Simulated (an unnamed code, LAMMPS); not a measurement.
# A ladder of settings on amorphous 63SiO2-37Rb2O (mol %) (105 atoms), part 2 of 4

Aim: see how far forces, energy, pressure and gap of amorphous 63SiO2-37Rb2O (mol %) (105 atoms) move when the settings change, and what each change costs. A setting counts as converged where the r.m.s. difference of forces stays under 1 % of the r.m.s. force.

unnamed code; Kohn-Sham DFT, PBE, PAW (set soft_2), plane waves.

The cell: 22 Si, 26 Rb and 57 O. The quench rate of 100 K/ps is many orders above laboratory rates. The starting topology of bonds comes from the classical model. The Brillouin zone is sampled at Γ only, in a cell whose shortest periodic width is 12 Å.

So far. Step 3 (Plane-wave single point): The r.m.s. force component of 0.63 eV/Å and the pressure of 5.7 GPa set the scale for the differences below.

## 4. Support functions medium

With localised support functions most steps grow linearly with size, though the diagonalisation grows faster unless the density matrix is cut; this run measures error and cost at this size. Besides, the program derives a nominal cutoff of 464 eV for this run, against the reference's 420.

This step: Kohn-Sham DFT, PBE, PAW (set soft_2), localised support functions (medium) (unnamed code).

input.yaml reads:

```yaml
crystal:
  lattice:
    - [11.98206, 0.0, 0.0]
    - [0.0, 11.98206, 0.0]
    - [0.0, 0.0, 11.98206]
  atoms:
    [... the 105 atom lines of step 3 ...]
kpoints:
  mp_grid: { grid: [1, 1, 1] }
hamiltonian:
  xc: pbe
scf:
  occupations: { method: fermi_dirac, width: 0.025 }
  eigensolver: { kind: { support_functions: { accuracy: medium } } }
  max_iter: 150
output:
  forces: true
  stress: true
  populations: true
  dos:
    method: { smearing: { sigma: 0.1 } }
    de: 0.1
    projected: { site_lists: { O: [O], Rb: [Rb], Si: [Si] } }
  eigenvalues: true
```

Launch:

```
$ dft run input.yaml --threads 4 --pin off --max-ram 8192MiB --backend cpu --events-out ev --progress --plain --runs-dir out
```

Numbers of over 12 decimals in the logs are rounded to 6 here.

What it wrote:

```text
Warning: scf.eigensolver.kind.support_functions: disabling space-group detection — the functions' gradient is summed over unrotated k-points, so no spatial operation reduces the k-mesh or symmetrises the density; time reversal is kept, so that k and −k are solved as one point where they differ and the mesh holds both, and exact exchange and, on two spinor components, a DFT+U term hold to it where the run has them: [...]
Warning: basis.ecutwfc = 464 eV, auto-derived: no grid that the accuracy of the support functions lays serves the files at the lower one that their records recommend; a deck with other species or settings can derive another value
settings of this run that can trade accuracy for cost: scf.eigensolver.kind.support_functions [...]
[...]
Crystal: 105 atoms, lattice volume = 1720.262 Å³
Basis set: ecut = 464 eV, 39007 PW (Γ), exchange–correlation on 180×180×180 points (8 copies of the dense FFT grid, shifted against one another)
Bands: 399, of which v1, the nominal top of the filled ones, is band 332 counted from 1 (331 counted from 0)
Symmetry: 1 space group operations
k-points: 1
[...]
SCF iter   1: F=—  HF=-131365.781923 eV  |F-HF|=—  |Δ(HF+E_count)|=         —  Δρ=6.85e-2  dr2=1.39e2  ethr=1.00e-1
[...]
SCF iter  15: F=—  HF=-131378.259891 eV  |F-HF|=—  |Δ(HF+E_count)|=   4.48e-3  Δρ=1.22e-5  dr2=2.61e-6  ethr=6.87e-10  κ⁻¹=6.5e-5(r=7)
SCF iter  16: F=-131378.261671 eV  HF=-131378.261671 eV  |F-HF|=1.31e-7  |Δ(HF+E_count)|=   1.78e-3  Δρ=4.84e-6  dr2=7.71e-7  ethr=3.93e-10
SCF 1 converged in 16 iterations: F = -131378.302517 eV  dr2 = 7.71e-7
[...]
output.dos: on the support functions the solved levels are converged up to 4.986 eV from the Fermi level, so that the curves end at 4.336 eV, below the run's highest bands: a larger scf.n_extra_bands or scf.max_iter (beside forces or a stress its default or more) can extend them
SCF converged after 16 iterations
Stability not checked: this state was not tested for a lower state beside it, because the mixer in use, unlike msr1, does not test its closes by its own steps (another_mixer; see scf.mixing.algorithm and scf.lower_state_search)
Free energy (F): -131378.302517 eV
[...]
Internal energy: -131378.302517 eV  (E = F + TS)
E sigma→0 (E₀):  -131378.302517 eV
Fermi energy:    6.881699 eV
[...]
Σ components = -131378.302517   (vs F -131378.302517, Δ=0.00e0)
--- Forces (eV/Å), atoms counted from 1 ---
  atom   1  Si     0.28696355    -0.77857904     0.37042625
  atom   2  Si     1.65640853    -0.00621603    -0.33525665
  atom   3  Si     0.36923633    -0.87346785     0.31755550
  atom   4  Si    -1.75573922    -0.35531879     1.25903327
[...]
atom 105  O      0.13608699     0.04693419    -1.23765654
  max |Σ_I F_I| component: 3.59e-3 eV/Å
--- Stress (GPa, compression-positive) ---
        5.084998      -0.398028       0.666051
       -0.398028       6.493774      -0.077935
        0.666051      -0.077933       5.559209
  P = ⅓ Tr σ = 5.7127 GPa (57.127 kbar)
--- Band table (eV) ---
[...]
--- Löwdin populations: 105 sites ---
  site symbol       q [e]
     0     Si      2.2988
     1     Si      2.2373
     2     Si      2.4040
[...]
104      O      7.0438
  spilling = 0.011261 (of n_electrons = 664.000000)
[...]
```

The job ended after 2.7 min (4 threads of Intel Xeon Platinum 8488C (Sapphire Rapids), shared host; peak memory 4.3 GiB).

The program notes that the band table was not solved further than the SCF left it and it switched symmetry off.

Keys that differ from the reference: support_functions.accuracy = "medium" and scf.max_iter = 150.

Forces differ from the reference by 0.48 meV/Å r.m.s., 0.076 % of their size, well within a tolerance of 1 %; the energy by -4.3 meV/atom. It took 2.7 min and 16 cycles; the reference's time can't be set against it, since the two runs asked for unlike analyses.

## 5. Cutoff 200 eV

A lower cutoff means fewer plane waves; the question is what that does to the forces. It goes from 420 to 200 eV.

This step: Kohn-Sham DFT, PBE, PAW (set soft_2), plane waves (unnamed code).

input.yaml, the sections that differ from step 4:

```yaml
scf:
  occupations: { method: fermi_dirac, width: 0.025 }
output:
  forces: true
  stress: true
  populations: true
  dos:
    method: { smearing: { sigma: 0.15 } }
    de: 0.1
    projected: { site_lists: { O: [O], Rb: [Rb], Si: [Si] } }
  eigenvalues: true
basis:
  ecutwfc: "200 eV"
# crystal, kpoints, hamiltonian: as in step 4
```

What it wrote:

```text
Warning: basis.ecutwfc = 200 eV is below the records' recommended 420 eV, and the density's cutoff is lower with it unless basis.ecutrho_ratio is high enough to keep the records' density cutoff: compare with a run at a higher cutoff
[...]
Crystal: 105 atoms, lattice volume = 1720.262 Å³
Basis set: ecut = 200 eV, 11067 PW (Γ), exchange–correlation on 120×120×120 points (8 copies of the dense FFT grid, shifted against one another)
Bands: 437, of which v1, the nominal top of the filled ones, is band 332 counted from 1 (331 counted from 0)
Symmetry: 1 space group operations
[...]
k-points: 1
[...]
SCF iter   1: F=—  HF=-131027.608574 eV  |F-HF|=—  |Δ(HF+E_count)|=         —  Δρ=1.14e-1  dr2=9.36e1  ethr=1.77e-3  ⟨swp⟩=6.0  Hψ=1893  notcnv=0  defer=80
[...]
SCF iter  11: F=-130997.334830 eV  HF=-130997.334830 eV  |F-HF|=5.68e-10  |Δ(HF+E_count)|=   2.53e-8  Δρ=9.09e-7  dr2=2.79e-8  ethr=1.51e-11  ⟨swp⟩=15.0  Hψ=2391  notcnv=0
SCF 1 converged in 11 iterations: F = -130997.334830 eV  dr2 = 2.79e-8
[...]
SCF converged after 11 iterations
Free energy (F): -130997.334830 eV
[...]
Internal energy: -130997.334830 eV  (E = F + TS)
E sigma→0 (E₀):  -130997.334830 eV
Fermi energy:    6.911010 eV
[...]
--- Forces (eV/Å), atoms counted from 1 ---
  atom   1  Si     0.38764841    -0.61005105     0.35464560
  atom   2  Si     1.60828954    -0.00790047    -0.35999627
  atom   3  Si     0.19767177    -1.40377822     0.15596842
  atom   4  Si    -1.61479306    -0.13422562     0.73780747
  atom   5  Si     0.01224407    -0.68854144    -0.51753565
  atom   6  Si     1.04589993     0.82529406     0.94453677
  atom   7  Si     0.44298678    -0.66023226    -0.25439647
  atom   8  Si    -0.36784055     0.21049196     0.23552220
  atom   9  Si    -0.79985434    -0.07096419     1.50424067
  atom  10  Si     1.23744226     0.44148653    -0.42746666
  atom  11  Si    -0.08914633     0.71248218    -0.47371549
  atom  12  Si    -0.64128281     0.22634938    -1.81157347
  atom  13  Si     0.62770285     0.37969336    -0.22992034
  atom  14  Si     0.16080205     0.06327830     0.04875952
[...]
atom 104  O      1.44882428     0.24962364    -0.18754838
  atom 105  O      0.14193719     0.00140521    -1.78782795
  max |Σ_I F_I| component: 3.01e-3 eV/Å
--- Stress (GPa, compression-positive) ---
        8.023081      -0.411504       0.750926
       -0.411505       9.400216      -0.200900
        0.750927      -0.200899       8.495543
  P = ⅓ Tr σ = 8.6396 GPa (86.396 kbar)
--- Band table (eV) ---
[...]
--- Löwdin populations: 105 sites ---
  site symbol       q [e]
     0     Si      2.2226
     1     Si      2.1606
     2     Si      2.3263
[...]
104      O      7.0966
  spilling = 0.009278 (of n_electrons = 664.000000)
```

It took 8.6 s on 4 threads; peak memory 1.1 GiB.

The program notes that the cutoff lies under the one recommended for these potentials.

Forces differ from the reference by 219 meV/Å r.m.s., 35 % of their size, far over a tolerance of 1 %; the energy by +3624 meV/atom, the pressure by +2.9 GPa and the gap by -0.19 eV. The setting is coarser than the default on purpose.

## 6. Accuracy high

The program's preset is set to high. The cutoff stays at 420 eV, so this doesn't test the plane-wave basis.

input.yaml, as its differences from that of step 5:

```diff
@@ -18,3 +18,3 @@
   dos:
-    method: { smearing: { sigma: 0.15 } }
+    method: { smearing: { sigma: 0.1 } }
     de: 0.1
@@ -22,3 +22,2 @@
   eigenvalues: true
-basis:
-  ecutwfc: "200 eV"
+accuracy: high
```

What it wrote:

```text
[...]
Crystal: 105 atoms, lattice volume = 1720.262 Å³
Basis set: ecut = 420 eV, 33401 PW (Γ), exchange–correlation on 192×192×192 points (8 copies of the dense FFT grid, shifted against one another)
Bands: 437, of which v1, the nominal top of the filled ones, is band 332 counted from 1 (331 counted from 0)
Symmetry: 1 space group operations
[...]
k-points: 1
[...]
SCF iter   1: F=—  HF=-131377.871046 eV  |F-HF|=—  |Δ(HF+E_count)|=         —  Δρ=2.45e-3  dr2=1.74e-1  ethr=1.77e-3  ⟨swp⟩=7.0  Hψ=2155  notcnv=0  defer=74
[...]
SCF iter  11: F=—  HF=-131377.851347 eV  |F-HF|=—  |Δ(HF+E_count)|=   6.49e-9  Δρ=4.96e-7  dr2=4.07e-9  ethr=4.90e-12  ⟨swp⟩=2.0  Hψ=647  notcnv=0
SCF iter  12: F=-131377.851347 eV  HF=-131377.851347 eV  |F-HF|=5.82e-11  |Δ(HF+E_count)|=  3.49e-10  Δρ=1.63e-7  dr2=5.15e-10  ethr=1.00e-12  ⟨swp⟩=4.0  Hψ=1369  notcnv=0
SCF 1 converged in 12 iterations: F = -131377.851347 eV  dr2 = 5.15e-10
[...]
SCF converged after 12 iterations
Free energy (F): -131377.851347 eV
[...]
Internal energy: -131377.851347 eV  (E = F + TS)
E sigma→0 (E₀):  -131377.851347 eV
Fermi energy:    6.881566 eV
[...]
Σ components = -131377.851347   (vs F -131377.851347, Δ=0.00e0)
--- Forces (eV/Å), atoms counted from 1 ---
  atom   1  Si     0.28646123    -0.77829875     0.37075981
  atom   2  Si     1.65606940    -0.00600983    -0.33496402
  atom   3  Si     0.36873738    -0.87402128     0.31705272
  atom   4  Si    -1.75534009    -0.35604933     1.25833888
[...]
atom 105  O      0.13620906     0.04689046    -1.23777722
  max |Σ_I F_I| component: 1.49e-5 eV/Å
--- Stress (GPa, compression-positive) ---
        5.082538      -0.397684       0.665642
       -0.397684       6.491061      -0.077791
        0.665642      -0.077791       5.557694
  P = ⅓ Tr σ = 5.7104 GPa (57.104 kbar)
--- Band table (eV) ---
[...]
--- Löwdin populations: 105 sites ---
  site symbol       q [e]
     0     Si      2.2982
     1     Si      2.2368
     2     Si      2.4034
[...]
104      O      7.0443
  spilling = 0.011225 (of n_electrons = 664.000000)
```

Wall time 21 s (4 threads); peak memory 2.5 GiB.

Forces differ from the reference by 0.008 meV/Å r.m.s., 0.0013 % of their size, well within a tolerance of 1 %.

## 7. Spin polarised

Spin is switched on, but no starting moments are typed.

input.yaml, the sections that differ from step 6:

```yaml
scf:
  occupations: { method: fermi_dirac, width: 0.025 }
  lower_state_search: "off"
output:
  forces: true
  stress: true
  populations: true
  dos:
    method: { smearing: { sigma: 0.15 } }
    de: 0.1
    projected: { site_lists: { O: [O], Rb: [Rb], Si: [Si] } }
  eigenvalues: true
magnetization:
  spin_polarized: true
# crystal, kpoints, hamiltonian: as in step 6
# accuracy: removed
```

What it wrote:

```text
[...]
Crystal: 105 atoms, lattice volume = 1720.262 Å³
Basis set: ecut = 420 eV, 33401 PW (Γ), exchange–correlation on 162×162×162 points (8 copies of the dense FFT grid, shifted against one another)
Bands: 437, of which v1, the nominal top of the filled ones, is band 332 counted from 1 (331 counted from 0)
Symmetry: 1 space group operations
[...]
k-points: 1
[...]
SCF iter   1: F=—  HF=-131423.130709 eV  |F-HF|=—  |Δ(HF+E_count)|=         —  Δρ=2.96e-2 (↑2.96e-2 ↓2.96e-2)  dr2=1.33e2  dr2_m=0.00e0  M=0.000 μB ∫|m|=0.000 μB  β_m=0.30  ethr=3.10e-3  ⟨swp⟩=7.0  Hψ=2084  notcnv=0  defer=69
[...]
spin=Collinear: Resta preconditioning applied to the charge; magnetization (m = ρ↑ − ρ↓) channel mixes plain (no charge-response kernel on spin).
SCF iter   2: F=—  HF=-131399.682896 eV  |F-HF|=—  |Δ(HF+E_count)|=    2.34e1  Δρ=1.97e-2 (↑1.97e-2 ↓1.97e-2)  dr2=6.55e1  dr2_m=0.00e0  M=0.000 μB ∫|m|=0.000 μB  β_m=0.58  ethr=3.10e-3  ⟨swp⟩=3.0  Hψ=682  notcnv=0  defer=98
SCF iter   3: F=—  HF=-131378.945650 eV  |F-HF|=—  |Δ(HF+E_count)|=    2.07e1  Δρ=6.95e-3 (↑6.95e-3 ↓6.95e-3)  dr2=5.96e0  dr2_m=0.00e0  M=0.000 μB ∫|m|=0.000 μB  β_m=0.58  ethr=3.10e-3  ⟨swp⟩=4.0  Hψ=1197  notcnv=0  defer=97
[...]
SCF iter  14: F=—  HF=-131377.851347 eV  |F-HF|=—  |Δ(HF+E_count)|=   6.15e-7  Δρ=1.71e-6 (↑1.71e-6 ↓1.71e-6)  dr2=2.23e-7  dr2_m=0.00e0  M=0.000 μB ∫|m|=0.000 μB  β_m=0.79  ethr=5.83e-10  ⟨swp⟩=2.0  Hψ=616  notcnv=0  defer=96
SCF iter  15: F=-131377.851347 eV  HF=-131377.851347 eV  |F-HF|=7.19e-9  |Δ(HF+E_count)|=   9.31e-9  Δρ=6.21e-7 (↑6.21e-7 ↓6.21e-7)  dr2=2.45e-8  dr2_m=0.00e0  M=0.000 μB ∫|m|=0.000 μB  ethr=1.51e-11  ⟨swp⟩=16.0  Hψ=2572  notcnv=0
SCF 1 converged in 15 iterations: F = -131377.851347 eV  dr2 = 2.45e-8
[...]
SCF converged after 15 iterations
Magnetization: 0.0000 μB (332.0000 up, 332.0000 down)
Absolute magnetization: 0.0000 μB (∫|ρ↑−ρ↓|)
[...]
Per-site moments (μB) at R_I (Å): [(0.0, 0.663712), (0.0, 0.664445), (0.0, 0.648933), (0.0, 0.645837), (0.0, 0.653930), (0.0, 0.651820), (0.0, 0.647308), (0.0, 0.656470), [...]
Free energy (F): -131377.851347 eV
[...]
Internal energy: -131377.851347 eV  (E = F + TS)
E sigma→0 (E₀):  -131377.851347 eV
Fermi energy:    6.881593 eV
[...]
Σ components = -131377.851347   (vs F -131377.851347, Δ=0.00e0)
--- Forces (eV/Å), atoms counted from 1 ---
  atom   1  Si     0.28647418    -0.77829505     0.37076050
  atom   2  Si     1.65605381    -0.00600942    -0.33496214
  atom   3  Si     0.36873398    -0.87402076     0.31704726
  atom   4  Si    -1.75533797    -0.35604541     1.25833143
[...]
atom 105  O      0.13620866     0.04689595    -1.23780552
  max |Σ_I F_I| component: 5.61e-5 eV/Å
--- Stress (GPa, compression-positive) ---
        5.082537      -0.397688       0.665644
       -0.397688       6.491071      -0.077796
        0.665644      -0.077796       5.557678
  P = ⅓ Tr σ = 5.7104 GPa (57.104 kbar)
--- Band table (eV) ---
[...]
--- Löwdin populations: 105 sites ---
  site symbol       q [e]    m [muB]
     0     Si      2.2982     0.0000
     1     Si      2.2368     0.0000
     2     Si      2.4034     0.0000
[...]
104      O      7.0443     0.0000
  spilling = 0.011225 (of n_electrons = 664.000000)
```

Run time: 28 s. Hardware: 4 threads; peak memory 3.6 GiB.

The program notes that spin was on with no starting moments.

Keys that differ from the reference: magnetization.spin_polarized = true and scf.lower_state_search = "off".

Forces differ from the reference by 0.011 meV/Å r.m.s., 0.0017 % of their size. The run ended on the unpolarised solution; from a start without moments that doesn't show that none is preferred.

Numbers from this run:

* free energy: -131377.8513 eV
* free energy per atom: -1251.2176 eV/atom
* SCF cycles: 15
* pressure: 5.71 GPa
* r.m.s. force component: 0.6266 eV/Å
* longest force: 2.189 eV/Å
* Fermi energy: 6.882 eV
* gap (highest filled to lowest empty level): 2.68 eV
* spilling of the projection: 0.01123

Length of the force by element and coordination:

```csv
element,coordination,atoms,mean length of the force (eV/Å),spread,least,most
O,all,57,0.905,0.354,0.253,2.01
O,2,6,0.575,0.288,0.253,1.14
O,3,13,0.655,0.196,0.366,1.06
O,4,14,0.999,0.410,0.430,2.01
O,5,17,1.03,0.264,0.659,1.82
O,6,5,1.12,0.192,0.896,1.41
O,7,2,1.29,0.171,1.12,1.46
Rb,all,26,1.01,0.372,0.508,1.99
Rb,4,2,0.909,0.0561,0.853,0.966
Rb,5,10,1.03,0.330,0.508,1.62
Rb,6,8,0.977,0.304,0.534,1.38
Rb,7,6,1.06,0.535,0.518,1.99
Si,all,22,1.24,0.524,0.530,2.19
```

Löwdin charges by element and coordination (they lack the spilled electrons, 0.071 e an atom on average):

```csv
element,coordination,atoms,mean charge (e),spread,least,most
O,all,57,-0.911,0.103,-1.06,-0.788
O,2,6,-0.799,0.0084,-0.813,-0.788
O,3,13,-0.813,0.0138,-0.834,-0.792
O,4,14,-0.895,0.088,-1.03,-0.809
O,5,17,-0.988,0.071,-1.06,-0.838
O,6,5,-1.04,0.0144,-1.06,-1.02
O,7,2,-1.03,0.0173,-1.05,-1.02
Rb,all,26,0.889,0.0087,0.872,0.910
Rb,4,2,0.879,0.0015,0.878,0.881
Rb,5,10,0.884,0.0069,0.872,0.892
Rb,6,8,0.894,0.0072,0.885,0.910
Rb,7,6,0.894,0.0069,0.886,0.904
Si,all,22,1.65,0.0673,1.52,1.76
```

Density of states as counts of states in windows of 1 eV (from the Fermi level), total and the larger projections:

```
from (eV)  to (eV)  total up  total down   O p  Si p  Rb p
      -18      -17       6.0         6.0   0.1   1.7   0.2
      -17      -14       0.0         0.0   0.0   0.0   0.0
      -14      -13       5.5         5.5   0.2   0.0  10.5
      -13      -12      17.6        17.6   1.0   0.1  33.5
      -12      -11      39.8        39.8   7.0   0.8  68.6
      -11      -10      23.3        23.3   6.2   0.8  37.3
      -10       -9       7.0         7.0   9.7   1.7   0.4
       -9       -8      13.0        13.0  19.5   4.7   0.3
       -8       -7       2.8         2.8   4.1   1.0   0.1
       -7       -6      11.1        11.1  17.6   2.3   0.3
       -6       -5      30.0        30.0  50.1   4.2   0.8
       -5       -4      31.4        31.4  56.1   2.5   0.7
       -4       -3      33.1        33.1  60.7   1.7   0.8
       -3       -2      26.5        26.5  49.7   0.8   0.6
       -2       -1       8.0         8.0  15.2   0.2   0.2
       -1        1       0.0         0.0   0.0   0.0   0.0
        1        2       1.0         1.0   0.1   0.0   0.0
        2        3       3.3         3.3   0.3   0.2   0.1
        3        4      13.1        13.1   1.0   1.5   0.2
        4        5      22.9        22.9   2.0   5.2   0.2
```

Between -26 and -18 eV lie 102 more states.

The stored curve holds about 612 of the 664 electrons; the rest, give or take the few that broadening carries across the Fermi level, lie in deeper levels below its range.

The levels nearest the highest filled one (over half full), pooled over k-points and spins:

```csv
level less the highest filled one (eV),occupation
-0.268,1
-0.268,1
-0.122,1
-0.122,1
0,1
0,1
2.68,0
2.68,0
3.70,0
3.70,0
3.96,0
3.96,0
```

[end of part 2 of 4]

[Logs are printed without paths, hosts, clocks, repeated set-up lines and the standing remarks that a program may print on its own settings, such as how far it seeks lower states.]

[Hosts, paths, dates, database ids (printed as entryN), source tags and the programs' standing remarks are cut or masked in the printed files.]
